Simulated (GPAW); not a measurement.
**Geometry or basis: what sets the conductance of furan-2,5-dithiol between two Cu chains**

Aim: the conductance of furan-2,5-dithiol between two Cu chains after relaxation, and whether geometry, basis or functional moves it most.

Method: GPAW LCAO, PAW setups; relaxation of the junction within the symmetry of its start, lead ends held, in the first sound run; inputs show where later runs differ, in GPAW 26.7.0.

Report form: the programs' logs are mostly left out.

### 1. Starting point

The cell holds 21 atoms: 12 Cu, 2 S, 4 C, 1 O and 2 H. Its edges and angles: a = 14.063 Å, b = 9.000 Å, c = 33.313 Å, α = 90.0°, β = 90.0°, γ = 90.0°. Regions: left lead, 6 atoms (6 Cu); channel, 9 atoms (2 S, 4 C, 1 O and 2 H); right lead, 6 atoms (6 Cu). Vacuum lies along a and b. The structure is stacked along c, and the current runs across the ab planes.

### 2. Relaxation

Transmission follows bond lengths closely, so the atoms between the held lead ends are relaxed first, within whatever symmetry the start has.

The input, run.py:

```python
import json
from ase import Atoms
from ase.constraints import FixAtoms
from ase.optimize import BFGS
from gpaw import GPAW, FermiDirac

device = Atoms(
    ['Cu', 'Cu', 'Cu', 'Cu', 'Cu', 'Cu', 'S', 'C', 'O', 'H', 'C', 'C', 'C', 'S', 'H', 'Cu', 'Cu', 'Cu', 'Cu', 'Cu', 'Cu'],
    positions=[
        [7.03127, 4.50000, 1.15000],
        [7.03127, 4.50000, 3.45000],
        [7.03127, 4.50000, 5.75000],
        [7.03127, 4.50000, 8.05000],
        [7.03127, 4.50000, 10.35000],
        [7.03127, 4.50000, 12.65000],
        [5.02000, 4.49998, 13.78618],
        [5.26601, 4.49998, 15.50616],
        [6.51377, 4.49999, 16.05361],
        [3.25000, 4.49999, 16.37528],
        [4.32262, 4.49999, 16.51097],
        [6.37714, 4.50000, 17.41079],
        [5.03608, 4.50000, 17.73520],
        [7.75772, 4.49999, 18.47008],
        [4.61837, 4.50001, 18.73205],
        [7.03127, 4.50000, 20.66288],
        [7.03127, 4.50000, 22.96288],
        [7.03127, 4.50000, 25.26288],
        [7.03127, 4.50000, 27.56288],
        [7.03127, 4.50000, 29.86288],
        [7.03127, 4.50000, 32.16288]],
    cell=[[14.06253, 0.0, 0.0], [0.0, 9.0, 0.0], [0.0, 0.0, 33.31288]],
    pbc=True)

device.set_constraint(FixAtoms([0, 1, 2, 3, 4, 16, 17, 18, 19, 20]))
device.calc = GPAW(mode='lcao', basis='dzp', xc='PBE', h=0.18,
                   kpts={'size': (1, 1, 3), 'gamma': True},
                   symmetry={'tolerance': 1e-3, 'extra_ids': [1, 1, 1, 1, 1, 0, 0, 0, 0, 0, 0, 0, 0, 0, 0, 0, 1, 1, 1, 1, 1]},
                   occupations=FermiDirac(0.1), maxiter=250,
                   mixer=dict(beta=0.1, nmaxold=8, weight=100.0),
                   convergence=dict(density=0.0001), txt='relax.txt')
path = []
opt = BFGS(device, maxstep=0.15)
opt.attach(lambda: path.append((device.get_potential_energy(), device.positions.tolist(), device.get_forces().tolist())))
relaxed = bool(opt.run(fmax=0.05, steps=50))
json.dump(dict(relaxed=relaxed, path=path, positions=device.positions.tolist(), moments=device.get_magnetic_moments().tolist(),
               forces=device.get_forces(apply_constraint=False).tolist()), open('result.json', 'w'))
```

The run is started by

```bash
$ OMP_NUM_THREADS=1 OPENBLAS_NUM_THREADS=1 python run.py
```

Wall time 33 min (1 thread of Arm Neoverse V2, shared host); peak memory 1.9 GiB.

This run has no spin polarisation, although Cu can carry a moment.

Step by step (22 of 47):

```
step  energy less that of the first step (eV)  largest force (eV/Å)
   1                                   0.0000                2.1189
   3                                  -0.2162                0.7311
   5                                  -0.2829                0.4323
   8                                  -0.3061                0.2056
  10                                  -0.3191                0.2778
  12                                  -0.3262                0.1375
  14                                  -0.3298                0.1356
  16                                  -0.3337                0.1957
  19                                  -0.3381                0.1402
  21                                  -0.3392                0.1295
  23                                  -0.3427                0.1377
  25                                  -0.3572                0.4928
  27                                  -0.3735                0.1944
  29                                  -0.3774                0.1865
  32                                  -0.3929                0.3451
  34                                  -0.4335                0.6255
  36                                  -0.4725                0.5054
  38                                  -0.4926                0.1718
  40                                  -0.5026                0.1824
  43                                  -0.5052                0.0981
  45                                  -0.5076                0.0658
  47                                  -0.5080                0.0413
```

The atoms that moved most (Å):

```
atom      dx     dy      dz  length
 Cu6  -1.008  0.000  -0.162   1.021
  S7  -0.351  0.000   0.403   0.534
 H10  -0.037  0.000   0.494   0.495
 H15   0.172  0.000   0.418   0.452
Cu16   0.451  0.000  -0.011   0.451
 C11  -0.010  0.000   0.431   0.431
 C13   0.073  0.000   0.360   0.367
  C8  -0.079  0.000   0.312   0.322
```

The relaxation lowered the energy of the cell by 0.508 eV (energies extrapolated to zero smearing; the optimiser's log prints free energies). The largest force left on a free atom is 0.041 eV/Å.

### 3. Double-zeta polarised basis

Localised orbitals split the wire into layers that couple to their neighbours alone, which is what the Green's function method needs; double zeta with polarisation is the usual level for numbers.

This step: GPAW LCAO, PAW setups; Landauer transmission from Green's functions with principal layers (ASE), zero bias (GPAW 26.7.0).

The input, run.py:

```python
import json
import numpy as np
from ase import Atoms
from ase.transport.calculators import TransportCalculator
from gpaw import GPAW, FermiDirac
from gpaw.lcao.tools import get_lcao_hamiltonian
from scipy.linalg import eigh

# The junction with lead layers at both ends, along the third cell vector
device = Atoms(
    ['Cu', 'Cu', 'Cu', 'Cu', 'Cu', 'Cu', 'S', 'C', 'O', 'H', 'C', 'C', 'C', 'S', 'H', 'Cu', 'Cu', 'Cu', 'Cu', 'Cu', 'Cu'],
    positions=[
        [7.03127, 4.50000, 1.15000],
        [7.03127, 4.50000, 3.45000],
        [7.03127, 4.50000, 5.75000],
        [7.03127, 4.50000, 8.05000],
        [7.03127, 4.50000, 10.35000],
        [6.02310, 4.50000, 12.48769],
        [4.66937, 4.49998, 14.18909],
        [5.18694, 4.49998, 15.81836],
        [6.50416, 4.49999, 16.26717],
        [3.21292, 4.49999, 16.86885],
        [4.31291, 4.49999, 16.94228],
        [6.46325, 4.50000, 17.67202],
        [5.10935, 4.50000, 18.09479],
        [7.94967, 4.49999, 18.51548],
        [4.79041, 4.50001, 19.15007],
        [7.48185, 4.50000, 20.65221],
        [7.03127, 4.50000, 22.96288],
        [7.03127, 4.50000, 25.26288],
        [7.03127, 4.50000, 27.56288],
        [7.03127, 4.50000, 29.86288],
        [7.03127, 4.50000, 32.16288]],
    cell=[[14.06253, 0.0, 0.0], [0.0, 9.0, 0.0], [0.0, 0.0, 33.31288]],
    pbc=True)

# One principal layer of the lead: the first 3 atoms of the device
lead = Atoms(
    ['Cu', 'Cu', 'Cu'],
    positions=[
        [7.03127, 4.50000, 1.15000],
        [7.03127, 4.50000, 3.45000],
        [7.03127, 4.50000, 5.75000]],
    cell=[[14.06253, 0.0, 0.0], [0.0, 9.0, 0.0], [0.0, 0.0, 6.9]],
    pbc=True)

settings = dict(mode='lcao', basis='dzp', xc='PBE', h=0.18,
                occupations=FermiDirac(0.1), maxiter=250,
                mixer=dict(beta=0.1, nmaxold=8, weight=100.0),
                convergence=dict(density=0.0001))
energies = np.arange(-2, 2 + 1e-9, 0.025)
eta = 0.0001
n1, n2 = 1, 1
# k and -k transmit alike, so half of the mesh across the current serves
mesh = [(i, j) for i in range(n1) for j in range(n2) if (i, j) <= (-i % n1, -j % n2)]
weights = np.array([1 if (i, j) == (-i % n1, -j % n2) else 2 for i, j in mesh]) / (n1 * n2)


def ground_state(atoms, size, txt):
    atoms.calc = GPAW(kpts={'size': size, 'gamma': True}, symmetry={'tolerance': 1e-3}, txt=txt, **settings)
    atoms.get_potential_energy()
    return atoms.calc.get_fermi_level()


def blocks(atoms, fermi, points, nz, cells):
    """H - E_F S and S between cell 0 and the cells above it, at each point across the current."""
    kz = np.arange(nz) / nz
    calc = atoms.calc.fixed_density(kpts=[(*k, z) for k in points for z in kz], symmetry='off', txt=None)
    H, S = get_lcao_hamiltonian(calc)
    H = (H - fermi * S).reshape(len(H), len(points), nz, *S.shape[1:])
    S = S.reshape(H.shape[1:])
    phases = [np.exp(-2j * np.pi * kz * R) / nz for R in cells]
    return [(np.einsum('skzij,z->ksij', H, p), np.einsum('kzij,z->kij', S, p)) for p in phases]


def pair(a, b):
    return np.block([[a, b], [b.T.conj(), a]])


def count_channels(h, s, cells, nk=240):
    """Half the number of times that the lead's bands cross each energy, unfolded to its shortest repeat."""
    b = len(h) // cells
    bands = []
    for k in (np.arange(nk + 1) + 0.5) / nk:
        hk, sk = h[:b, :b].copy(), s[:b, :b].copy()
        for R in range(1, cells):
            phase, block = np.exp(2j * np.pi * k * R), slice(R * b, (R + 1) * b)
            hk += h[:b, block] * phase + (h[:b, block] * phase).T.conj()
            sk += s[:b, block] * phase + (s[:b, block] * phase).T.conj()
        w, u = eigh(sk)
        x = u[:, w > 1e-5] / w[w > 1e-5]**0.5  # drop near-dependent combinations
        bands.append(np.r_[eigh(x.T.conj() @ hk @ x, eigvals_only=True), [1e9] * (w <= 1e-5).sum()])
    below = np.array(bands)[:, :, None] < energies
    return (below[1:] != below[:-1]).sum((0, 1)) / 2


fermi_lead = ground_state(lead, (1, 1, 16), 'lead.txt')
fermi_device = ground_state(device, (1, 1, 3), 'device.txt')
T, channels, eigen, tail, misfit, shifts = [], [], [], 0.0, 0.0, []
for first in range(0, len(mesh), 251):
    points = [(i / n1, j / n2) for i, j in mesh[first:first + 251]]
    (H0k, S0k), (H1k, S1k), (H2k, _) = blocks(lead, fermi_lead, points, 5, range(3))
    [(Hk, Sk)] = blocks(device, fermi_device, points, 2, [0])
    tail = max(tail, abs(H2k).max())
    for H0, S0, H1, S1, H, S in zip(H0k, S0k, H1k, S1k, Hk, Sk):
        n = len(S0)
        # Shift the lead onto the potential of the device's first layer
        shift = ((H[:, 0, 0] - H0[:, 0, 0]) / S0[0, 0]).real.mean()
        shifts.append(shift)
        misfit = max(misfit, abs(H[:, :n, :n] - H0 - shift * S0).max())
        Tk, Ck, Ek = [], [], []
        for s in range(len(H)):
            t = s % len(H0)  # a lead without moments serves both spins
            h1, s1 = pair(H0[t] + shift * S0, H1[t] + shift * S1), pair(S0, S1)
            leads = dict(h1=h1, s1=s1, energies=energies, eta=eta, eta1=eta, eta2=eta)
            calc = TransportCalculator(h=H[s], s=S, eigenchannels=3, **leads)
            Tk.append(calc.get_transmission())
            Ek.append(np.sort(calc.eigenchannels_ne, axis=0)[::-1])
            Ck.append(count_channels(h1, s1, 6))
        T.append(Tk)
        channels.append(Ck)
        eigen.append(Ek)
T, channels = np.array(T), np.array(channels)
mean, open_channels = np.einsum('kse,k->se', T, weights), np.einsum('kse,k->se', channels, weights)

print(f'basis functions: device {len(S)}, principal layer {n}')
print(f'Fermi level: lead {fermi_lead:.4f} eV, device {fermi_device:.4f} eV; lead shifted by {np.mean(shifts):.4f} eV')
print(f'largest coupling past the next layer {tail:.2e} eV, largest misfit of the first layer {misfit:.3f} eV')
print('  E-E_F (eV)   ' + 'T (one spin)  channels')
for e, t, c in zip(energies, mean.T, open_channels.T):
    print(f'{e:10.3f}  ', *[f'{x:11.4e}' for x in t], *[f'{x:9.4f}' for x in c])

kT = 8.617333e-5 * 300
fine = np.linspace(energies[0], energies[-1], 4001)
both = np.exp(np.interp(fine, energies, np.log(np.maximum(mean.sum(0) * 2 / len(mean), 1e-30))))
fermi = lambda mu: 1 / (1 + np.exp(np.clip((fine - mu) / kT, -200, 200)))
slope = fermi(0) * (1 - fermi(0)) / kT
G = np.trapezoid(both * slope, fine) / 2
seebeck = -np.trapezoid(both * slope * fine, fine) / (2 * G * 300) * 1e6
print(f'conductance at 300 K: {G:.5g} G0 a cell; thermopower {seebeck:.4g} uV/K')
bias = [0.1, 0.2, 0.5, 1.0, 1.5, 2.0]
current = [38.74 * np.trapezoid(both * (fermi(V / 2) - fermi(-V / 2)), fine) for V in bias]
for V, I in zip(bias, current):
    print(f'current from the zero-bias T(E) at {V} V: {I:.5g} uA')
zero = abs(energies).argmin()
json.dump(dict(energies=energies.tolist(), T=mean.tolist(), channels=open_channels.tolist(), G=G, seebeck=seebeck,
               bias=bias, current=current, tail=tail, misfit=misfit, shift=np.mean(shifts), n_device=len(S), n_lead=n,
               fermi=[fermi_lead, fermi_device], energy=device.get_potential_energy(),
               moments=device.get_magnetic_moments().tolist(), mesh=mesh, weights=weights.tolist(),
               T_k=T[:, :, zero].tolist(), eigen=np.array(eigen[0]).tolist()), open('result.json', 'w'))
```

Elapsed: 2.5 min, on 1 thread; peak memory 2.1 GiB.

Numbers from this step:

```yaml
conductance: 0.001938 G₀
largest_coupling_past_the_next_principal_layer: 4.59e-5 eV
largest_misfit_of_the_first_principal_layer: 0.04374 eV
shift_that_aligns_the_lead: -0.008659 eV
basis_functions_of_the_junction: 281
basis_functions_of_a_principal_layer: 45
transmission_at_the_fermi_level_one_spin: 0.001797
```

One spin. Transmission, zone mean against energy, zero at the Fermi level:

```
energy (eV)  transmission, zone mean
     -2.000                  0.00362
     -1.900                  0.00388
     -1.800                  0.00556
     -1.700                    0.456
     -1.600                    0.475
     -1.500                    0.680
     -1.400                    0.885
     -1.300                     1.01
     -1.250                     1.02
     -1.200                    0.793
     -1.100                    0.395
     -1.000                    0.216
     -0.900                    0.169
     -0.800                    0.184
     -0.700                    0.186
     -0.600                    0.316
     -0.500                   0.0618
     -0.400                   0.0735
     -0.300                   0.0684
     -0.200                   0.0570
     -0.100                  0.00195
      0.000                  0.00180
      0.100                  0.00166
      0.200                  0.00155
      0.300                  0.00146
      0.400                  0.00138
      0.500                  0.00132
      0.600                  0.00126
      0.700                  0.00122
      0.800                  0.00118
      0.900                  0.00115
      1.000                  0.00113
      1.100                  0.00111
      1.200                  0.00110
      1.300                  0.00109
      1.400                  0.00108
      1.500                  0.00107
      1.600                  0.00106
      1.700                  0.00105
      1.800                  0.00104
      1.900                  0.00103
      2.000                  0.00102
```

Not self-consistent under bias; the bias window is split evenly. Current through one cell, from the zero-bias transmission against bias:

```
bias (V)  current through one cell, from the zero-bias transmission (μA)
   0.100                                                          0.0158
   0.200                                                          0.0403
   0.500                                                           0.480
   1.000                                                            1.96
   1.500                                                            5.80
   2.000                                                            9.45
```

Table of transmission of the three most open eigenchannels by energy, zero at the Fermi level:

```
energy (eV)  channel 1  channel 2  channel 3
     -2.000    0.00362          0          0
     -1.900    0.00388          0          0
     -1.800    0.00556    1.5e-10          0
     -1.700      0.279      0.176     4.2e-6
     -1.600      0.407     0.0682     2.9e-5
     -1.500      0.659     0.0208     2.3e-4
     -1.400      0.870     0.0144     4.1e-4
     -1.300      0.985     0.0298     4.0e-5
     -1.200      0.729     0.0620    0.00209
     -1.100      0.369     0.0215    0.00388
     -1.000      0.203     0.0108    0.00230
     -0.900      0.161    0.00640    0.00143
     -0.800      0.179    0.00445    0.00112
     -0.700      0.181    0.00346     8.8e-4
     -0.600      0.311    0.00401     8.3e-4
     -0.500     0.0585    0.00304     2.5e-4
     -0.400     0.0706    0.00264     2.0e-4
     -0.300     0.0660    0.00225     1.3e-4
     -0.200     0.0550    0.00197     5.6e-6
     -0.100    0.00195    1.3e-10          0
      0.000    0.00180          0          0
      0.100    0.00166          0          0
      0.200    0.00155          0          0
      0.300    0.00146          0          0
      0.400    0.00138          0          0
      0.500    0.00132          0          0
      0.600    0.00126          0          0
      0.700    0.00122          0          0
      0.800    0.00118          0          0
      0.900    0.00115          0          0
      1.000    0.00113          0          0
      1.100    0.00111          0          0
      1.200    0.00110          0          0
      1.300    0.00109          0          0
      1.400    0.00108          0          0
      1.500    0.00107          0          0
      1.600    0.00106          0          0
      1.700    0.00105          0          0
      1.800    0.00104          0          0
      1.900    0.00103          0          0
      2.000    0.00102          0          0
```

Couplings past the next layer reach 4.6e-5 eV, small enough to drop; the matrix elements of the cell's first layer differ from the bulk lead's by up to 0.044 eV. That layer keeps its own values in the calculation, and only beyond it is the lead taken as perfect. The Fermi levels of lead and junction count from different zeros of potential, one for each periodic cell; with both set to zero, the small remaining shift is what aligns them. By hand: G = 0.001938 × 77.48 μS = 0.150 μS, a resistance of 6660 kΩ; at 0.1 V a linear junction would pass 0.0150 μA, and the integral over the bias window gives 0.0158 μA.

(Continued in part 2 of 3.)

[Logs are printed without paths, hosts, clocks, repeated set-up lines and the standing remarks that a program may print on its own settings, such as how far it seeks lower states.]

[Hosts, paths, dates, database ids (printed as entryN), source tags and the programs' standing remarks are cut or masked in the printed files.]
